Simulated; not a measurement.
Entries from a set of simulations; values are calculated unless marked as measured.

**1T-IrS2 bilayer (AB) in a perpendicular field**

The cell holds 6 atoms: 4 S and 2 Ir. Cell: a = 3.513 Å, b = 3.513 Å, c = 25.636 Å, α = 90.0°, β = 90.0°, γ = 120.0°. Regions: layer 1: 1T-IrS2, 3 atoms (2 S and 1 Ir); layer 2: 1T-IrS2, 3 atoms (2 S and 1 Ir). Vacuum lies along c.

* method: plane-wave DFT, PBE-D3(BJ), built-in PAW (and 10 further levels or steps)
* program: unnamed code
* settings of one run: cutoff 420 eV, 18×18×1 k-mesh, smearing width 0.05 eV, 2 layers, stack 1T-IrS2 bilayer (AB)
* cost: 19 runs, 14 min in all on 4 threads of Arm Neoverse N1, shared host (the runs of this entry)
* notes: The program’s warnings: xc potential rough in thin density. Across the functionals the thickness runs from 9.72 to 9.80 Å; those runs use a coarser k-mesh, so they are to be compared with each other. There is no gap over 0.03 eV, with or without the field. The main runs have no spin polarisation; a magnetic state could lie lower and would change these results. Spin-orbit coupling is left out, which matters for the bands of elements this heavy.
* gap without field: none
* work function, upper face: 5.81 eV
* equivalent conductor thickness, atoms held: 9.72 Å
* equivalent conductor thickness, atoms relaxed: 9.99 Å
* equivalent conductor thickness, LDA: 9.76 Å
* equivalent conductor thickness, PBE: 9.74 Å
* equivalent conductor thickness, r2SCAN: 9.72 Å
* equivalent conductor thickness, HSE06: 9.80 Å

The induced dipole equals that of a perfect conductor 9.72 Å thick, while the outer atoms lie 7.64 Å apart. Letting the atoms follow the field adds 0.27 Å to the equivalent conductor thickness: the ionic part of the response.

[Hosts, paths, dates, database ids (printed as entryN), source tags and the programs' standing remarks are cut or masked in the printed files.]

[Maps of the electrostatic potential energy from the program leave out the sawtooth potential of an applied field or a dipole correction, so their vacuum need not be flat; planar profiles and work functions include it.]
